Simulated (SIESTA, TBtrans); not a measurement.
## Transport through 19 atomic layers of Ge(001) between CoSi2(001) leads (relaxed at zero bias, lead layers held)

A study of how the conductance of 19 atomic layers of Ge(001) between CoSi2(001) leads (relaxed at zero bias, lead layers held) changes with the level of theory. The current runs along the third cell vector; the first and last atoms are layers of the leads.

Main program and level: SIESTA 5.4.2 and TBtrans 5.4.2; PBE, numerical atomic orbitals (DZP), PseudoDojo norm-conserving files converted to PSML; other levels are named step by step, in the first sound run; inputs show where later runs differ.

### Step 1. Starting point

The cell holds 57 atoms: 12 Co, 26 Si and 19 Ge. Cell: a = 3.818 Å, b = 3.818 Å, c = 62.678 Å, α = 90.0°, β = 90.0°, γ = 90.0°. Regions: left electrode layer, 12 atoms (4 Co and 8 Si); scattering region, 33 atoms (4 Co, 10 Si and 19 Ge); right electrode layer, 12 atoms (4 Co and 8 Si). The structure's axis is c.

### Step 2. Relaxing the channel

Contact distances set the coupling to the leads, so they are relaxed before any transport step; the lead layers are held so that they stay copies of the electrode cell.

File RELAX.fdf:

```
SystemLabel RELAX
NumberOfAtoms 57
NumberOfSpecies 3
%block ChemicalSpeciesLabel
  1 27 Co
  2 14 Si
  3 32 Ge
%endblock ChemicalSpeciesLabel
LatticeConstant 1.0 Ang
%block LatticeVectors
  3.818377 0.000000 0.000000
  0.000000 3.818377 0.000000
  0.000000 0.000000 62.678000
%endblock LatticeVectors
AtomicCoordinatesFormat Ang
%block AtomicCoordinatesAndAtomicSpecies
  0.000000 0.000000 0.675000 1
  1.909188 0.000000 2.025000 2
  0.000000 1.909188 2.025000 2
  1.909188 1.909188 3.375000 1
  1.909188 0.000000 4.725000 2
  0.000000 1.909188 4.725000 2
  0.000000 0.000000 6.075000 1
  1.909188 0.000000 7.425000 2
  0.000000 1.909188 7.425000 2
  1.909188 1.909188 8.775000 1
  1.909188 0.000000 10.125000 2
  0.000000 1.909188 10.125000 2
  0.000000 0.000000 11.475000 1
  1.909188 0.000000 12.825000 2
  0.000000 1.909188 12.825000 2
  1.909188 1.909188 14.175000 1
  1.909188 0.000000 15.525000 2
  0.000000 1.909188 15.525000 2
  0.000000 0.000000 16.975000 3
  1.909188 0.000000 18.496000 3
  1.909188 1.909188 20.017000 3
  0.000000 1.909188 21.538000 3
  0.000000 0.000000 23.059000 3
  1.909188 0.000000 24.580000 3
  1.909188 1.909188 26.101000 3
  0.000000 1.909188 27.622000 3
  0.000000 0.000000 29.143000 3
  1.909188 0.000000 30.664000 3
  1.909188 1.909188 32.185000 3
  0.000000 1.909188 33.706000 3
  0.000000 0.000000 35.227000 3
  1.909188 0.000000 36.748000 3
  1.909188 1.909188 38.269000 3
  0.000000 1.909188 39.790000 3
  0.000000 0.000000 41.311000 3
  1.909188 0.000000 42.832000 3
  1.909188 1.909188 44.353000 3
  1.909188 0.000000 45.803000 2
  0.000000 1.909188 45.803000 2
  0.000000 0.000000 47.153000 1
  1.909188 0.000000 48.503000 2
  0.000000 1.909188 48.503000 2
  1.909188 1.909188 49.853000 1
  1.909188 0.000000 51.203000 2
  0.000000 1.909188 51.203000 2
  0.000000 0.000000 52.553000 1
  1.909188 0.000000 53.903000 2
  0.000000 1.909188 53.903000 2
  1.909188 1.909188 55.253000 1
  1.909188 0.000000 56.603000 2
  0.000000 1.909188 56.603000 2
  0.000000 0.000000 57.953000 1
  1.909188 0.000000 59.303000 2
  0.000000 1.909188 59.303000 2
  1.909188 1.909188 60.653000 1
  1.909188 0.000000 62.003000 2
  0.000000 1.909188 62.003000 2
%endblock AtomicCoordinatesAndAtomicSpecies
XC.Functional GGA
XC.Authors PBE
PAO.BasisSize DZP
PAO.EnergyShift 0.01 Ry
PAO.SplitNorm 0.15
Mesh.Cutoff 200 Ry
ElectronicTemperature 1200 K
Spin non-polarized
MaxSCFIterations 100
SCF.MustConverge false
SCF.DM.Tolerance 0.001
SCF.H.Tolerance 0.01 eV
SCF.Mixer.Method Pulay
SCF.Mixer.Weight 0.1
SCF.Mixer.History 8
WriteMullikenPop 1
%block kgrid.MonkhorstPack
  3 0 0 0.0
  0 3 0 0.0
  0 0 1 0.0
%endblock kgrid.MonkhorstPack
MD.TypeOfRun Broyden
MD.Steps 14
MD.MaxForceTol 0.1 eV/Ang
MD.MaxDispl 0.15 Ang
Geometry.Must.Converge false
WriteForces true
WriteMDXmol true
%block Geometry.Constraints
  atom [1 -- 12]
  atom [46 -- 57]
%endblock Geometry.Constraints
```

Launch:

```console
OMP_NUM_THREADS=1 mpirun -n 4 siesta RELAX.fdf > relax.out
```

The program printed:

```text
[set-up: chosen lines alone; mixer, timer, moment and ruler lines and repeats of a warning are left out throughout]
                           *  WELCOME TO SIESTA  *
reinit: Reading from file RELAX.fdf
reinit: System Label: RELAX
Semicore shell(s) with  8 electrons included in the valence for Co
Semicore shell(s) with 10 electrons included in the valence for Ge
%block PAO.Basis                 # Define Basis set
# WARNING: This information might be incomplete!
Co                    5                    # Species label, number of l-shells
 n=3   0   1                         # n, l, Nzeta
   2.290
   1.000
 n=4   0   2                         # n, l, Nzeta
   6.393      4.640
   1.000      1.000
 n=3   1   1                         # n, l, Nzeta
   2.537
   1.000
 n=4   1   1                         # n, l, Nzeta
   6.393
   1.000
 n=3   2   2                         # n, l, Nzeta
   3.921      2.439
   1.000      1.000
Si                    2                    # Species label, number of l-shells
 n=3   0   2                         # n, l, Nzeta
   5.392      3.847
   1.000      1.000
 n=3   1   2 P   1                   # n, l, Nzeta, Polarization, NzetaPol
   6.844      4.952
   1.000      1.000
Ge                    4                    # Species label, number of l-shells
 n=4   0   2                         # n, l, Nzeta
   5.264      3.748
   1.000      1.000
 n=4   1   2                         # n, l, Nzeta
   6.996      5.083
   1.000      1.000
 n=3   2   1                         # n, l, Nzeta
   2.782
   1.000
 n=4   2   1                         # n, l, Nzeta
   6.996
   1.000
%endblock PAO.Basis
siesta: System type = bulk
initatomlists: Number of atoms, orbitals, and projectors:     57   908  1026
redata: Spin configuration                          = none
redata: Mesh Cutoff                                 =   200.0000 Ry
redata: Max. number of SCF Iter                     =      100
Total number of electrons:   574.000000
siesta: k-grid: Number of k-points = 5
  [ 1 -- 12 ]
  [ 46 -- 57 ]
                        Begin Broyden opt. move =      0
Attempting to read DM from file... Failed...
InitMesh: MESH = 36 x 36 x 540 = 699840
InitMesh: Mesh cutoff (required, used) =   200.000   205.144 Ry
[...]
iscf     Eharris(eV)        E_KS(eV)     FreeEng(eV)     dDmax    Ef(eV) dHmax(eV)
   scf:    1   -98281.365411   -98892.394650   -98893.703289  1.643404 -3.505172 27.758753
   scf:    2   -98691.548923   -98965.501277   -98966.266248  0.491617 -3.986382 65.359090
   scf:    3   -98596.853855   -98957.920201   -98958.742311  0.242175 -3.951287122.116538
   scf:    4   -98349.411312   -98946.763763   -98947.415944  0.107740 -4.154715120.059503
   scf:    5   -99101.891942   -99077.654207   -99078.293772  0.068586 -4.093707 58.445794
   scf:    6   -99006.021520   -99074.087054   -99074.694109  0.128339 -4.111888 60.519540
   scf:    7   -99101.852022   -99109.942742   -99110.549035  0.077848 -4.117494 19.356827
   scf:    8   -99115.250208   -99114.974084   -99115.578376  0.056291 -4.129093  4.588986
   scf:    9   -99115.453266   -99115.339268   -99115.945586  0.016615 -4.130051  2.078493
   scf:   10   -99115.416073   -99115.436878   -99116.044629  0.008757 -4.130583  2.084819
   scf:   11   -99115.676184   -99115.578354   -99116.189637  0.012173 -4.131608  1.657714
   scf:   12   -99115.839166   -99115.727460   -99116.342136  0.014695 -4.134604  1.052245
[... 157 or more further cycles, with the geometry moves between them ...]
   scf:    3   -98484.043113   -99017.886635   -99018.417786 13.139046 -4.101792 95.370011
   scf:    4   -99054.356076   -99088.622168   -99089.219042  0.049329 -4.054623 54.903267
   scf:    5   -99112.611532   -99115.406081   -99115.938139  0.051742 -4.101352 11.619603
   scf:    6   -99116.308646   -99116.498128   -99117.046173  0.011744 -4.094402 10.205180
   scf:    7   -99117.190520   -99116.978126   -99117.530946  0.007668 -4.093351  6.819573
   scf:    8   -99117.265552   -99117.138227   -99117.690117  0.003097 -4.090921  5.741112
   scf:    9   -99117.607139   -99117.422207   -99117.977711  0.002656 -4.085632  2.978724
   scf:   10   -99117.446541   -99117.434631   -99117.990140  0.000143 -4.085204  2.767274
   scf:   11   -99117.522089   -99117.518199   -99118.075263  0.001648 -4.079683  0.143379
   scf:   12   -99117.517906   -99117.518160   -99118.075465  0.000275 -4.079577  0.039048
   scf:   13   -99117.518120   -99117.518145   -99118.075480  0.000080 -4.079589  0.010588
   scf:   14   -99117.518127   -99117.518137   -99118.075484  0.000107 -4.079596  0.009966
SCF Convergence by DM+H criterion
max |DM_out - DM_in|         :     0.0001070300
max |H_out - H_in|      (eV) :     0.0099662985
SCF cycle converged after 14 iterations
[...]
siesta: E_KS(eV) =           -99117.5181
[...]
Max    0.092039    constrained
[...]
outcoor: Relaxed atomic coordinates (Ang):
[...]
siesta: Final energy (eV):
siesta:  Band Struct. =  -14849.993753
siesta:       Kinetic =   58047.466971
siesta:       Hartree =   34534.937710
siesta:         Edftu =       0.000000
siesta:       Eso     =       0.000000
siesta:    Ext. field =       0.000000
siesta:         Exch. =  -20424.016165
siesta:         Corr. =   -1167.413045
siesta:     Bulk bias =       0.000000
siesta:   Exch.-corr. =  -21591.429210
siesta:  Ion-electron = -126349.532033
siesta:       Ion-ion =  -43758.961575
siesta:       Ekinion =       0.000000
siesta: D3 dispersion =       0.000000
siesta:         Total =  -99117.518137
siesta:         Fermi =      -4.079596
[...]
WARNING: BASIS_ENTHALPY and BASIS_HARRIS_ENTHALPY files are deprecated. They will be removed in future releases.
[...]
Job completed
Job completed
```

It took 36 min on 4 MPI ranks of Arm Neoverse V1, shared host; peak memory 1.5 GiB.

Relaxation path:

```
step  energy less that of the first step (eV)
   1                                   0.0000
   2                                  -0.4525
   3                                  -0.9547
   5                                  -1.2077
   6                                  -1.2596
   7                                  -1.3374
   8                                  -1.3472
  10                                  -1.3938
  11                                  -1.4172
  12                                  -1.4211
```

The atoms that moved most (Å):

| atom | dx | dy | dz | length |
| --- | --- | --- | --- | --- |
| Si38 | 0.000 | 0.000 | 0.290 | 0.290 |
| Si17 | 0.000 | 0.000 | -0.272 | 0.272 |
| Ge20 | 0.000 | 0.000 | 0.206 | 0.206 |
| Ge36 | 0.000 | 0.000 | -0.205 | 0.205 |
| Ge21 | 0.000 | 0.000 | 0.194 | 0.194 |
| Ge35 | 0.000 | 0.000 | -0.193 | 0.193 |
| Ge22 | 0.000 | 0.000 | 0.161 | 0.161 |
| Si41 | 0.000 | 0.000 | 0.160 | 0.160 |

This step gave:

| Quantity | Value |
| --- | --- |
| free energy | -99118.0755 eV |
| Fermi energy | -4.080 eV |
| orbitals | 908 |
| largest force component on a free atom | 0.09204 eV/Å |
| geometry steps | 13 |

The path lists 10 of the run's 13 geometries, picked evenly, with step numbers rebuilt afterwards that can be off by one. From the first geometry to the last the energy changes by -1.43 eV.

### Step 3. Bulk run of the lead

This step: PBE, numerical atomic orbitals (DZP), PseudoDojo norm-conserving files converted to PSML; periodic bulk run (SIESTA 5.4.2).

System of this step: principal layer of the lead. The cell holds 12 atoms: 4 Co and 8 Si. Its edges and angles: a = 3.818 Å, b = 3.818 Å, c = 10.800 Å, α = 90.0°, β = 90.0°, γ = 90.0°. The structure's axis is c.

First the electrode alone: a periodic run of one principal layer, saved for the self-energies. Its Fermi level is the reference for all that follows.

File ELEC.fdf:

```
SystemLabel ELEC
NumberOfAtoms 12
NumberOfSpecies 3
%block ChemicalSpeciesLabel
  1 27 Co
  2 14 Si
  3 32 Ge
%endblock ChemicalSpeciesLabel
LatticeConstant 1.0 Ang
%block LatticeVectors
  3.818377 0.000000 0.000000
  0.000000 3.818377 0.000000
  0.000000 0.000000 10.800000
%endblock LatticeVectors
AtomicCoordinatesFormat Ang
%block AtomicCoordinatesAndAtomicSpecies
  0.000000 0.000000 0.675000 1
  1.909188 0.000000 2.025000 2
  0.000000 1.909188 2.025000 2
  1.909188 1.909188 3.375000 1
  1.909188 0.000000 4.725000 2
  0.000000 1.909188 4.725000 2
  0.000000 0.000000 6.075000 1
  1.909188 0.000000 7.425000 2
  0.000000 1.909188 7.425000 2
  1.909188 1.909188 8.775000 1
  1.909188 0.000000 10.125000 2
  0.000000 1.909188 10.125000 2
%endblock AtomicCoordinatesAndAtomicSpecies
XC.Functional GGA
XC.Authors PBE
PAO.BasisSize DZP
PAO.EnergyShift 0.01 Ry
PAO.SplitNorm 0.15
Mesh.Cutoff 300 Ry
ElectronicTemperature 300 K
Spin non-polarized
MaxSCFIterations 200
SCF.MustConverge true
SCF.DM.Tolerance 0.0001
SCF.H.Tolerance 0.001 eV
SCF.Mixer.Method Pulay
SCF.Mixer.Weight 0.05
SCF.Mixer.History 10
WriteMullikenPop 1
%block kgrid.MonkhorstPack
  6 0 0 0.0
  0 6 0 0.0
  0 0 10 0.0
%endblock kgrid.MonkhorstPack
Diag.ParallelOverK true
TS.HS.Save true
TS.DE.Save true
```

Launch:

```console
OMP_NUM_THREADS=1 mpirun -n 4 siesta ELEC.fdf > periodic.lead.out
```

The program printed:

```text
[set-up: chosen lines alone; mixer, timer, moment and ruler lines and repeats of a warning are left out throughout]
                           *  WELCOME TO SIESTA  *
reinit: Reading from file ELEC.fdf
reinit: System Label: ELEC
Semicore shell(s) with  8 electrons included in the valence for Co
Semicore shell(s) with 10 electrons included in the valence for Ge
%block PAO.Basis                 # Define Basis set
# WARNING: This information might be incomplete!
Co                    5                    # Species label, number of l-shells
 n=3   0   1                         # n, l, Nzeta
   2.290
   1.000
 n=4   0   2                         # n, l, Nzeta
   6.393      4.640
   1.000      1.000
 n=3   1   1                         # n, l, Nzeta
   2.537
   1.000
 n=4   1   1                         # n, l, Nzeta
   6.393
   1.000
 n=3   2   2                         # n, l, Nzeta
   3.921      2.439
   1.000      1.000
Si                    2                    # Species label, number of l-shells
 n=3   0   2                         # n, l, Nzeta
   5.392      3.847
   1.000      1.000
 n=3   1   2 P   1                   # n, l, Nzeta, Polarization, NzetaPol
   6.844      4.952
   1.000      1.000
Ge                    4                    # Species label, number of l-shells
 n=4   0   2                         # n, l, Nzeta
   5.264      3.748
   1.000      1.000
 n=4   1   2                         # n, l, Nzeta
   6.996      5.083
   1.000      1.000
 n=3   2   1                         # n, l, Nzeta
   2.782
   1.000
 n=4   2   1                         # n, l, Nzeta
   6.996
   1.000
%endblock PAO.Basis
siesta: System type = bulk
initatomlists: Number of atoms, orbitals, and projectors:     12   180   216
redata: Spin configuration                          = none
redata: Mesh Cutoff                                 =   300.0000 Ry
redata: Max. number of SCF Iter                     =      200
Total number of electrons:   100.000000
siesta: k-grid: Number of k-points = 204
Attempting to read DM from file... Failed...
InitMesh: MESH = 40 x 40 x 120 = 192000
InitMesh: Mesh cutoff (required, used) =   300.000   303.294 Ry
[...]
iscf     Eharris(eV)        E_KS(eV)     FreeEng(eV)     dDmax    Ef(eV) dHmax(eV)
   scf:    1   -17337.696139   -17514.183386   -17514.199638  1.616699 -3.500146 27.262870
   scf:    2   -17588.814300   -17556.386877   -17556.396605  0.120697 -4.031516 16.271260
   scf:    3   -17582.157859   -17578.273047   -17578.280207  0.138075 -4.720386  1.188243
   scf:    4   -17575.956639   -17577.640749   -17577.646735  0.072906 -4.859478  2.788748
   scf:    5   -17578.757928   -17578.605517   -17578.612808  0.067756 -4.715268  0.025849
   scf:    6   -17578.592844   -17578.600794   -17578.608200  0.001456 -4.706260  0.224586
   scf:    7   -17578.601969   -17578.605175   -17578.612412  0.003162 -4.719783  0.080013
   scf:    8   -17578.605386   -17578.605283   -17578.612524  0.000053 -4.719428  0.072198
   scf:    9   -17578.605794   -17578.605732   -17578.613014  0.000480 -4.716276  0.003741
   scf:   10   -17578.605700   -17578.605721   -17578.613010  0.000077 -4.715766  0.007459
mix: Pulay -- inversion failed, > SVD [rank/size] 4 / 9
   scf:   11   -17578.605735   -17578.605731   -17578.613016  0.000055 -4.716122  0.000433
SCF Convergence by DM+H criterion
max |DM_out - DM_in|         :     0.0000545218
max |H_out - H_in|      (eV) :     0.0004332556
SCF cycle converged after 11 iterations
[...]
siesta: E_KS(eV) =           -17578.6057
[...]
Max    0.000006    constrained
[...]
siesta: Final energy (eV):
siesta:  Band Struct. =   -2894.575363
siesta:       Kinetic =    7741.951899
siesta:       Hartree =    6488.287156
siesta:         Edftu =       0.000000
siesta:       Eso     =       0.000000
siesta:    Ext. field =       0.000000
siesta:         Exch. =   -3214.547227
siesta:         Corr. =    -186.559290
siesta:     Bulk bias =       0.000000
siesta:   Exch.-corr. =   -3401.106517
siesta:  Ion-electron =  -20954.328555
siesta:       Ion-ion =   -7453.409713
siesta:       Ekinion =       0.000000
siesta: D3 dispersion =       0.000000
siesta:         Total =  -17578.605731
siesta:         Fermi =      -4.716122
[...]
WARNING: BASIS_ENTHALPY and BASIS_HARRIS_ENTHALPY files are deprecated. They will be removed in future releases.
[...]
Mulliken Atomic Populations:
Atom #   charge [q] valence [e]  Species
     1     0.385329   16.614671  Co
     2    -0.192664    4.192664  Si
     3    -0.192664    4.192664  Si
     4     0.385328   16.614672  Co
     5    -0.192664    4.192664  Si
     6    -0.192664    4.192664  Si
     7     0.385329   16.614671  Co
     8    -0.192664    4.192664  Si
     9    -0.192664    4.192664  Si
    10     0.385328   16.614672  Co
    11    -0.192664    4.192664  Si
    12    -0.192664    4.192664  Si
--------------------
 Total     0.000000
[...]
Job completed
Job completed
```

It took 34 s on 4 MPI ranks; peak memory 0.94 GiB.

This step gave:

```yaml
free_energy: -17578.6130 eV
fermi_energy: -4.716 eV
orbitals: 180
largest_coupling_past_the_next_principal_layer: 0 eV
```

SIESTA lists orbital radii in bohr. The longest on the lead's atoms, 6.84 bohr, is 3.62 Å, so two such orbitals overlap up to 7.24 Å; the nearest atoms of layers two apart are 12.30 Å apart. The projectors of the pseudopotentials let the Hamiltonian reach a little farther than the overlap.

The open system couples each principal layer to its neighbours alone. The stored Hamiltonian has no element past the next layer.

(Continued in part 2 of 3.)

[Logs are printed without paths, hosts, clocks, repeated set-up lines and the standing remarks that a program may print on its own settings, such as how far it seeks lower states.]

[Hosts, paths, dates, database ids (printed as entryN), source tags and the programs' standing remarks are cut or masked in the printed files.]

[The hand estimate by Mott's formula is printed only where it lies within 25 % of the full integral.]
